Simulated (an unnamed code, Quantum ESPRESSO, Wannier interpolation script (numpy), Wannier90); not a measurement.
# Spin Hall response of 1T NiSe2 monolayer

Wanted: a Wannier model of 1T NiSe2 monolayer with spin–orbit coupling and its spin Hall conductivity.

Main program and level: unnamed code; PBE, plane waves, spinors with spin–orbit coupling; Wannier interpolation.

## (1) Starting point

The cell holds 3 atoms: 1 Ni and 2 Se. Its edges and angles: a = 3.348 Å, b = 3.348 Å, c = 15.820 Å, α = 90.0°, β = 90.0°, γ = 120.0°. own sheet built from covalent radii, 13 A of vacuum; start for a relaxation. Vacuum lies along c.

 

## (2) Coarse relaxation

The built sheet is only a guess, so atoms and in-plane cell are relaxed first, cheaply: no spin–orbit coupling and a coarse mesh. The height of the cell is held.

input.yaml

```yaml
crystal:
  lattice:
    - [3.34768, 0.0, 0.0]
    - [-1.67384, 2.899176, 0.0]
    - [0.0, 0.0, 15.82]
  atoms:
    - { symbol: Ni, position: [0.0, 0.0, 0.5] }
    - { symbol: Se, position: [0.33333333, 0.66666667, 0.58899497] }
    - { symbol: Se, position: [0.66666667, 0.33333333, 0.41100503] }
kpoints:
  mp_grid: { grid: [6, 6, 1] }
scf:
  occupations: { method: fermi_dirac, width: 0.05 }
  max_iter: 100
hamiltonian:
  xc: pbe
relax:
  adjacent_minimum: "off"
  f_tol: 0.05
  max_steps: 40
  cell: { fix: [c, alpha, beta] }
```

Run with:

```console
dft run input.yaml --threads 4 --pin off --max-ram 10240MiB --backend cpu --events-out ev --progress --plain --runs-dir out
```

Numbers of over 12 decimals in the logs are rounded to 6 here.

Log:

```text
Engine: dft, aarch64-unknown-linux-gnu
Pseudopotentials: kind: paw
Pseudopotential: Ni, paw, valence charge 18, recommended cutoff 420 eV (normal), Ni.paw
Pseudopotential: Se, paw, valence charge 16, recommended cutoff 420 eV (normal), Se.paw
Functional definition: PBE
  parameter kappa = 0.804
  parameter beta = 0.066725
  exchange = pbe_x(kappa = kappa, mu = beta*pi^2/3)
[...]
F+E_penalty+E_count = -16778.59165756 eV   max|allowed force component| = 8.823e-3 eV/Å   (the final SCF, on the basis selected at the relaxed cell)
  cell:  # Å, volume = 172.1437 Å³
    - [3.544680, 0.0, 0]
    - [-1.772340, 3.069783, 0]
    - [0, 0, 15.82]
  atoms:
    - { symbol: Ni, position: [0, 0, 0.500000] }
    - { symbol: Se, position: [0.333333, 0.666667, 0.578113] }
    - { symbol: Se, position: [0.666667, 0.333333, 0.421887] }
[key lines of the parts left out:]
SCF converged after 8 iterations
Free energy (F): -16778.591658 eV
Fermi energy:    0.386775 eV
P = ⅓ Tr σ = 0.0054 GPa (0.054 kbar)
```

Run time: 4.7 s. Hardware: 4 threads of Arm Neoverse V2, shared host; peak memory 0.46 GiB; 15 s of CPU time.

The steps of the relaxation:

```csv
step,energy less that of the first step (eV),largest force component (eV/Å),pressure (GPa),volume (Å³)
1,0.0000,0.3086,0.59,153.54
2,-0.1390,0.2820,0.15,164.43
3,-0.1191,0.4686,-0.01,180.33
4,-0.1764,0.0215,0.01,171.35
5*,-0.1782,0.0228,0.03,171.35
6,-0.1784,0.0088,0.01,172.14
7*,-0.1784,0.0088,0.01,172.14
```

Relaxation steps marked * repeat the geometry before them on a plane-wave basis chosen anew for their cell, so energy and pressure can jump there. Relaxation step 3 was tried and not accepted.

The run keeps the 12 symmetry operations that it works with, so distortions that break them were not tested.

```csv
cell as run,before,after,change
a (Å),3.348,3.545,+5.9 %
b (Å),3.348,3.545,+5.9 %
```

The atoms that moved most (Å, along periodic axes as changes of fractional coordinates times the final cell, across vacuum about the mean position):

```csv
atom,dx,dy,dz,length
Se2,0.000,0.000,-0.172,0.172
Se3,0.000,0.000,0.172,0.172
```

Final coordinates:

```xyz
3
Lattice="3.5447 0.0000 0.0000 -1.7723 3.0698 0.0000 0.0000 0.0000 15.8200" Properties=species:S:1:pos:R:3
Ni    0.0000    0.0000    7.9100
Se    0.0000    2.0465    9.1457
Se    1.7723    1.0233    6.6743
```

## (3) Relaxation

A finer mesh and a tighter force limit carry the relaxation on; a new start also renews the basis for the changed cell.

input.yaml

```yaml
crystal:
  lattice:
    - [3.5446802136, 0.0, 0.0]
    - [-1.7723401068, 3.0697831132, 0.0]
    - [0.0, 0.0, 15.82]
  atoms:
    - { symbol: Ni, position: [0.0, 0.0, 0.5] }
    - { symbol: Se, position: [0.3333333333, 0.6666666667, 0.5781127131] }
    - { symbol: Se, position: [0.6666666667, 0.3333333333, 0.4218872869] }
kpoints:
  mp_grid: { grid: [8, 8, 1] }
scf:
  occupations: { method: fermi_dirac, width: 0.05 }
  max_iter: 100
hamiltonian:
  xc: pbe
relax:
  adjacent_minimum: "off"
  f_tol: 0.01
  max_steps: 60
  cell: { fix: [c, alpha, beta] }
```

Log:

```text
[...]
Crystal: 3 atoms, lattice volume = 172.144 Å³
Basis set: ecut = 420 eV, 3287 PW (Γ), exchange–correlation on 48×48×216 points (8 copies of the dense FFT grid, shifted against one another)
Bands: 30, of which v1, the nominal top of the filled ones, is band 25 counted from 1 (24 counted from 0)
Symmetry: 12 space group operations
[...]
k-points: 10 of 64
[...]
-0.000000       0.000000      -0.006930
  P = ⅓ Tr σ = -0.0086 GPa (-0.086 kbar)
--- Relaxed structure (3 steps of the walk, 3 accepted, 1 SCFs on fresh bases) ---
[...]
cell:  # Å, volume = 171.3238 Å³
    - [3.536229, 0.0, 0]
    - [-1.768114, 3.062464, 0]
    - [0, 0, 15.82]
  atoms:
    - { symbol: Ni, position: [0, 0, 0.500000] }
    - { symbol: Se, position: [0.333333, 0.666667, 0.578559] }
    - { symbol: Se, position: [0.666667, 0.333333, 0.421441] }
[key lines of the parts left out:]
SCF converged after 6 iterations
Free energy (F): -16778.617711 eV
Fermi energy:    0.354056 eV
```

Wall time 2.8 s (4 threads); peak memory 0.47 GiB; 9.4 s of CPU time.

Step by step:

```csv
step,energy less that of the first step (eV),largest force component (eV/Å),pressure (GPa),volume (Å³)
1,0.0000,0.0251,-0.04,172.14
2,-0.0004,0.0133,-0.03,171.35
3,-0.0004,0.0031,-0.01,171.32
4*,-0.0004,0.0031,-0.01,171.32
```

Relaxation steps marked * repeat the geometry before them on a plane-wave basis chosen anew for their cell, so energy and pressure can jump there.

The run keeps the 12 symmetry operations that it works with, so distortions that break them were not tested.

```csv
cell as run,before,after,change
a (Å),3.545,3.536,-0.2 %
b (Å),3.545,3.536,-0.2 %
```

Final coordinates:

```xyz
3
Lattice="3.5362 0.0000 0.0000 -1.7681 3.0625 0.0000 0.0000 0.0000 15.8200" Properties=species:S:1:pos:R:3
Ni    0.0000    0.0000    7.9100
Se    0.0000    2.0416    9.1528
Se    1.7681    1.0208    6.6672
```

## (4) The state with spin–orbit coupling

A spin Hall current needs spin–orbit coupling here, so the states are spinors from the start. The run fixes the density and the energy scale for the windows of the Wannier step. A path through the zone is solved too, as a test for the model.

input.yaml

```yaml
crystal:
  lattice:
    - [3.536228735, 0.0, 0.0]
    - [-1.7681143675, 3.0624639181, 0.0]
    - [0.0, 0.0, 15.82]
  atoms:
    - { symbol: Ni, position: [0.0, 0.0, 0.5] }
    - { symbol: Se, position: [0.3333333333, 0.6666666667, 0.5785592583] }
    - { symbol: Se, position: [0.6666666667, 0.3333333333, 0.4214407417] }
kpoints:
  mp_grid: { grid: [7, 7, 1] }
  band_path:
    path:
      - [0.0, 0.0, 0.0]
      - [0.5, 0.0, 0.0]
      - [0.3333333333, 0.3333333333, 0.0]
      - [0.0, 0.0, 0.0]
    npoints: 15
scf:
  occupations: { method: fermi_dirac, width: 0.05 }
  n_extra_bands: 8
  max_iter: 120
hamiltonian:
  xc: pbe
magnetization:
  noncollinear: true
  spin_orbit: true
output:
  write_bands: true
  eigenvalues: true
checkpoint:
  write: ck
```

Log:

```text
[...]
non-collinear run that drives no moment, with spin-orbit: no starting moment large enough to seed its density (crystal.atoms[].spin), no starting occupations that ask for one, no magnetisation constraint and no magnetic field, so the semilocal B_xc is pinned to zero
Crystal: 3 atoms, lattice volume = 171.324 Å³
Basis set: ecut = 420 eV, 3287 PW (Γ)
Bands: 58, of which v1, the nominal top of the filled ones, is band 50 counted from 1 (49 counted from 0)
Symmetry: 12 space group operations + 12 with time reversal
[...]
k-points: 8 of 49
Projection manifold: j_resolved (fully-relativistic pseudo-atomic orbitals)
[...]
SCF iter   1: F=—  HF=-16780.278933 eV  |F-HF|=—  |Δ(HF+E_count)|=         —  Δρ=6.82e-2  dr2=8.93e0  dr2_m=0.00e0 (ungated)  ethr=3.10e-3  |M|=0.00e0 ∫|m|=0.00e0 μB  |m|>n=0.0e0 m-floor=0.0e0 τ_xc=0.0e0  β_m=1.00  ⟨swp⟩=11.0  Hψ=1233  notcnv=0
[...]
spin=Noncollinear: LDOS preconditioning applied to the charge; magnetization (m_x, m_y, m_z) channels mix plain (no charge-response kernel on spin).
SCF iter   2: F=—  HF=-16780.217330 eV  |F-HF|=—  |Δ(HF+E_count)|=   6.16e-2  Δρ=9.56e-2  dr2=1.33e1  dr2_m=0.00e0 (ungated)  ethr=3.10e-3  |M|=0.00e0 ∫|m|=0.00e0 μB  |m|>n=0.0e0 m-floor=0.0e0 τ_xc=0.0e0  β_m=0.38  ⟨swp⟩=4.4  Hψ=546  notcnv=0
[...]
spin=Noncollinear: Resta preconditioning applied to the charge; magnetization (m_x, m_y, m_z) channels mix plain (no charge-response kernel on spin).
SCF iter   3: F=—  HF=-16779.313822 eV  |F-HF|=—  |Δ(HF+E_count)|=   9.04e-1  Δρ=2.03e-2  dr2=7.25e-1  dr2_m=0.00e0 (ungated)  ethr=3.10e-3  |M|=0.00e0 ∫|m|=0.00e0 μB  |m|>n=0.0e0 m-floor=0.0e0 τ_xc=0.0e0  β_m=0.35  ⟨swp⟩=3.1  Hψ=392  notcnv=0  defer=10
[...]
SCF iter  10: F=-16779.260167 eV  HF=-16779.260167 eV  |F-HF|=3.76e-8  |Δ(HF+E_count)|=   1.45e-7  Δρ=7.82e-6  dr2=5.98e-8  dr2_m=0.00e0 (ungated)  ethr=2.00e-10  |M|=0.00e0 ∫|m|=0.00e0 μB  |m|>n=0.0e0 m-floor=0.0e0 τ_xc=0.0e0  ⟨swp⟩=7.0  Hψ=949  notcnv=0
SCF 1 converged in 10 iterations: F = -16779.260167 eV  dr2 = 5.98e-8
[...]
NSCF: frozen V_eff on 46 k-points
SCF converged after 10 iterations
Magnetization: |M| = 0.0000 μB,  M = (+0.0000, +0.0000, +0.0000) μB
Absolute magnetization: 0.0000 μB (∫|m|)
  site 0: m = (+0.0000, +0.0000, +0.0000) μB, |m| = 0.0000 μB  (R = 0.99 Å)
  site 1: m = (+0.0000, +0.0000, +0.0000) μB, |m| = 0.0000 μB  (R = 0.99 Å)
  site 2: m = (+0.0000, +0.0000, +0.0000) μB, |m| = 0.0000 μB  (R = 0.99 Å)
Free energy (F): -16779.260167 eV
[...]
Internal energy: -16779.254819 eV  (E = F + TS)
E sigma→0 (E₀):  -16779.257493 eV
Entropy (-TS):   -0.005348 eV (-1.783 meV/atom)
Fermi energy:    0.448356 eV
[...]
--- Band table (eV; the first three rows and the last of 8) ---
  k-point 0: bands = [... 46 lower, 0.1486, 0.1486, 0.4381, 0.4381, 1.7374, 1.7374, 1.9216, 1.9216, ... 4 higher]
  k-point 1: bands = [... 46 lower, -0.2656, -0.2656, -0.0108, -0.0108, 0.8986, 0.8986, 1.7497, 1.7497, ... 4 higher]
  k-point 2: bands = [... 46 lower, -0.8994, -0.8994, -0.6094, -0.6094, 0.6684, 0.6684, 1.6775, 1.6775, ... 4 higher]
  k-point 7: bands = [... 46 lower, -1.5059, -1.5059, -1.1656, -1.1656, 0.5861, 0.5861, 1.0867, 1.0867, ... 4 higher]
```

The job ended after 19 s (4 threads; peak memory 1 GiB).

This step gave:

```
Fermi energy                      : 0.4484 eV
gap, the smaller of mesh and path : 0.039 eV
```

The run, held to time reversal, converged; its Fermi energy lies at 0.45 eV on this program's zero.

## (5) Topological invariants

The run restarts from the converged density, follows the filled states over planes of the zone, and reads parities where the symmetry of the state allows it.

input.yaml, the sections that differ from step 4:

```yaml
kpoints:
  mp_grid: { grid: [7, 7, 1] }
checkpoint:
  read: ck
output:
  topological_invariants: true
# crystal, scf, hamiltonian, magnetization: as in step 4
```

Log:

```text
[...]
Crystal: 3 atoms, lattice volume = 171.324 Å³
Basis set: ecut = 420 eV, 3287 PW (Γ)
Bands: 58, of which v1, the nominal top of the filled ones, is band 50 counted from 1 (49 counted from 0)
[... 1 set-up line left out ...]
[...]
k-points: 8 of 49
[...]
--- Topological invariants of the lowest 50 bands, as many as the electrons (of this functional, at the state reached) ---
  two sampled axes: the sheet's index is ν = 0
  bands 50 and 51 are separated throughout the plane, as estimated from the states at the SCF's k-points
  smallest direct gap kept (no minimum is searched for): 0.6090 eV, known to 9.6e-4 eV, at k = (0.0052, 0.7857, 0.0000) in reciprocal vectors
  plane       ν
  k3 = 0      0
[key lines of the parts left out:]
Converged-ψ floor refinement (derivative, response, wavefunction or occupation consumer): ⟨swp⟩=6.2  Hψ=1915  notcnv=0
SCF converged after 3 iterations
Magnetization: |M| = 0.0000 μB,  M = (+0.0000, +0.0000, +0.0000) μB
Free energy (F): -16779.260167 eV
Fermi energy:    0.448438 eV
```

Elapsed: 24 s, on 4 threads; peak memory 1.1 GiB.

Planes of the zone:

```csv
normal,place,result
b3,centre,ν = 0
```

Odd-parity filled bands at the time-reversal-invariant points:

```csv
k,odd bands
"(0.0, 0.0, 0.0)",24
"(0.0, 0.5, 0.0)",24
"(0.5, 0.0, 0.0)",24
"(0.5, 0.5, 0.0)",24
```

The Z₂ index is 0: no edge states are protected by time reversal.

## (6) Wannier functions

Hall sums need up to millions of k-points, far too many to solve directly. Wannier functions carry the Hamiltonian from a coarse mesh to any point. States in the frozen window are kept exactly on the mesh, and the wide outer window gives the s and p orbitals states to project on.

Trial orbitals: Ni 4s, Ni 3d, Se 4s and Se 4p (28 spinor functions). The windows are counted from the Fermi energy of the run before: outer to 11.0 eV above it, frozen to 3.0 eV.

Edit input.yaml of step 5 so:

```diff
@@ -23,2 +23,10 @@
 output:
-  topological_invariants: true
+  wannier:
+    kmesh: [5, 5, 1]
+    projections:
+      - { species: Ni, l: s, shell: 4 }
+      - { species: Ni, l: d, shell: 3 }
+      - { species: Se, l: s, shell: 4 }
+      - { species: Se, l: p, shell: 4 }
+    seedname: w
+    disentanglement: { window: [-14.7, 11.45], frozen_window: [-14.7, 3.48] }
```

Log:

```text
[...]
Crystal: 3 atoms, lattice volume = 171.324 Å³
Basis set: ecut = 420 eV, 3287 PW (Γ)
Bands: 58, of which v1, the nominal top of the filled ones, is band 50 counted from 1 (49 counted from 0)
[... 1 set-up line left out ...]
[...]
k-points: 8 of 49
Projection manifold: j_resolved (fully-relativistic pseudo-atomic orbitals)
[...]
SCF iter   3: F=-16779.260167 eV  HF=-16779.260167 eV  |F-HF|=8.93e-9  |Δ(HF+E_count)|=   6.14e-8  Δρ=3.02e-6  dr2=2.10e-8  dr2_m=0.00e0 (ungated)  ethr=1.23e-10  |M|=0.00e0 ∫|m|=0.00e0 μB  |m|>n=0.0e0 m-floor=0.0e0 τ_xc=0.0e0  ⟨swp⟩=1.0  Hψ=696  notcnv=0
SCF 1 converged in 3 iterations: F = -16779.260167 eV  dr2 = 2.10e-8
[...]
WARN: eigensolver did not converge (k=0): 4 band(s) unlocked after 20 sweeps at ethr=2.07e-12 eV (storage-precision floor; scheduled 1.00e-12 eV) (lowest unlocked band 54, counted from 0; max residual 2.31e-4 eV among the unlocked bands, 2.31e-4 eV over every band; other slots of this pass that fall short are told together in one closing line; warning suppressed until the next SCF loop or pass starts)
WARN: eigensolver did not converge in 7 slots of this pass, the one above among them; of largest residual over every band (k=6): 2 band(s) unlocked (lowest unlocked band 56, counted from 0; max residual 1.68e-1 eV among the unlocked bands, 1.68e-1 eV over every band); of lowest unlocked band (k=0): band 54
the Wannier pass solved 7 of the 25 points of its mesh, and has the states at the others by symmetry: states obtained by the crystal's operations at points that were solved too leave a residual of 6.07e-13 eV (read by the count's bands and the next), within 1.11e-5 eV
[...]
SCF converged after 3 iterations
Magnetization: |M| = 0.0000 μB,  M = (+0.0000, +0.0000, +0.0000) μB
Absolute magnetization: 0.0000 μB (∫|m|)
  site 0: m = (+0.0000, +0.0000, +0.0000) μB, |m| = 0.0000 μB  (R = 0.99 Å)
  site 1: m = (+0.0000, +0.0000, +0.0000) μB, |m| = 0.0000 μB  (R = 0.99 Å)
  site 2: m = (+0.0000, +0.0000, +0.0000) μB, |m| = 0.0000 μB  (R = 0.99 Å)
Free energy (F): -16779.260167 eV
[...]
Internal energy: -16779.254819 eV  (E = F + TS)
E sigma→0 (E₀):  -16779.257493 eV
Entropy (-TS):   -0.005348 eV (-1.783 meV/atom)
Fermi energy:    0.448438 eV
[...]
--- Band table (eV; the first three rows and the last of 8) ---
  k-point 0: bands = [... 46 lower, 0.1487, 0.1487, 0.4382, 0.4382, 1.7375, 1.7375, 1.9217, 1.9217, ... 4 higher]
  k-point 1: bands = [... 46 lower, -0.2655, -0.2655, -0.0107, -0.0107, 0.8987, 0.8987, 1.7498, 1.7498, ... 4 higher]
  k-point 2: bands = [... 46 lower, -0.8993, -0.8993, -0.6093, -0.6093, 0.6685, 0.6685, 1.6776, 1.6776, ... 4 higher]
  k-point 7: bands = [... 46 lower, -1.5058, -1.5058, -1.1655, -1.1655, 0.5861, 0.5861, 1.0868, 1.0868, ... 4 higher]
```

Elapsed: 15 s, on 4 threads; peak memory 0.93 GiB.

The run warns that some states missed the solver's threshold; the test on the path below shows whether that reached the model.

The run wrote the overlaps, projections and energies for the next step.

## (7) Interpolation on dense meshes

Now the model is summed over the zone. Several meshes show the convergence; the finer ones use the symmetry of the state to skip equivalent points.

A script picks the subspace from the projections, lowers the spread by a short descent, and takes spin and orbital operators from the orthonormalised projections. Pairs of states closer than 0.02 eV are damped in the spin and orbital sums (the key broadening serves the optics alone). Meshes are rounded to multiples of the Wannier mesh, and the results are averaged over the point group, which imposes its zeros and equalities. The tops of the windows are set anew from the energies on the Wannier mesh. The cell holds 15.8 Å along the normal, vacuum included. Logs give S/cm of that cell; tables and results give the sheet's conductance, and components with a current or field along the normal have no meaning.

berry.in

```
seed = w
model = projections
fermi_energy = 0.45766
temperature = 100
threads = 4
meshes = 55 55 1  115 115 1  170 170 1
reduce_mesh = true
outer_window = -14.7 11.22
frozen_window = -14.7 3.48
subspace_iterations = 15
spread_steps = 150
start = atomic
broadening = 0.1
bands_file = bands.tsv
path = 0 0 0  0.5 0 -0  0.33333333 0.33333333 0  0 0 0
check_window = 1.52
```

Run with:

```console
python berry.py berry.in
```

Log:

```text
Wannier interpolation of Berry-phase quantities

 bands 78, functions 28, k-points 25 (5 5 1), neighbours 8
 states in the outer window: 46 to 48; frozen: 26 to 26
 subspace: Omega_I = 29.7439 A^2 after 15 iterations; least singular value of the projections 3.63e-01; spread descent 76 steps; share on the trial orbitals 0.9850
 total spread 35.9289 A^2
   n      centre (A)                     spread (A^2)
   1    0.0000    0.0000    7.9100     3.7272
   2    0.0000    0.0000    7.9100     3.7272
   3    0.0000    0.0000    7.9100     0.4811
   4    0.0000    0.0000    7.9100     0.4811
   5    0.0000    0.0000    7.9100     0.4894
   6    0.0000    0.0000    7.9100     0.4894
[...]
sums are averaged over 24 operations of the point group (12 with time reversal)

 bands on the path within 1.52 eV of the Fermi level: miss against the run's own, r.m.s. 20.2 meV, largest 73 meV (598 levels)
 model ready after 2 s

 anomalous Hall conductivity at the Fermi level (S/cm)
   mesh            T = 0: yz          zx          xy    |  T: yz          zx          xy       seconds   points summed
   55   55    1          0.0         0.0         0.0  |         0.0         0.0         0.0       1.0      3025
  115  115    1          0.0         0.0         0.0  |         0.0         0.0         0.0       0.5      1400
  170  170    1          0.0         0.0         0.0  |         0.0         0.0         0.0       1.0      2850
 mesh 55 55 1: spin Hall z:xy x:yz y:zx      -3.3       0.7       1.5; orbital    -560.7    -135.0    -267.5; Nernst   0.000   0.000   0.000
 mesh 115 115 1: spin Hall z:xy x:yz y:zx      -3.2       0.7       1.4; orbital    -559.7    -135.0    -267.9; Nernst   0.000   0.000   0.000
 mesh 170 170 1: spin Hall z:xy x:yz y:zx      -3.2       0.7       1.5; orbital    -559.5    -134.9    -267.8; Nernst   0.000   0.000   0.000
 largest part removed by the averaging on the shifted mesh 55 55 1 (noise of model and mesh): ahc 0, shc 0, ohc 16

 at the Fermi level, T = 100 K: states below 22.009, density of states 0.596 /eV a cell
[...]
plasma energies xx yy zz (eV):    0.499    0.499    0.000
[...]
spin Hall conductivity ((hbar/e) S/cm); rows current, columns field
   x        -2.1        0.0        0.0
             0.0        2.1        0.7
             0.0       -1.5        0.0
   y         0.0        2.1       -0.7
             2.1        0.0        0.0
             1.5        0.0        0.0
   z         0.0       -3.2        0.0
             3.2        0.0        0.0
             0.0        0.0        0.0
 orbital (atom-centred) Hall conductivity ((hbar/e) S/cm); rows current, columns field
   x       -37.3        0.0        0.0
             0.0       37.3     -134.9
             0.0      267.8        0.0
   y         0.0       37.3      134.9
            37.3        0.0        0.0
          -267.8        0.0        0.0
   z         0.0     -559.5        0.0
           559.5        0.0        0.0
             0.0        0.0        0.0
[...]
done after 4 s
```

It took 4.7 s on 4 threads; peak memory 0.15 GiB; 12 s of CPU time.

The coarse mesh showed a gap, so the Fermi energy was left as typed; on the dense mesh the bands cross it and the electron count is off, so these sums are not taken as properties.

Read from the output:

```
least singular value of the projections            : 0.3631
miss along the path near the Fermi energy, r.m.s.  : 0.02024 eV
miss along the path near the Fermi energy, largest : 0.07287 eV
```

## (8) Summary of results

* Hall conductivities: none obtained

No Hall value is taken from this chain: the electron count at the typed Fermi energy is off, as told above.

[Logs and program files are shortened in this print: banners, set-up blocks, solver, clock and traceback lines can be left out without a mark of their own.]

[Logs are printed without paths, hosts, clocks, repeated set-up lines and the standing remarks that a program may print on its own settings, such as how far it seeks lower states.]

[Hosts, paths, dates, database ids (printed as entryN), source tags and the programs' standing remarks are cut or masked in the printed files.]

[Where a cell is said to come from a database of computed structures, the database is the Materials Project.]

[Lattice constants of own cells that a recipe calls measured were typed without a cited source.]

[This study's Quantum ESPRESSO runs used version 7.5.]
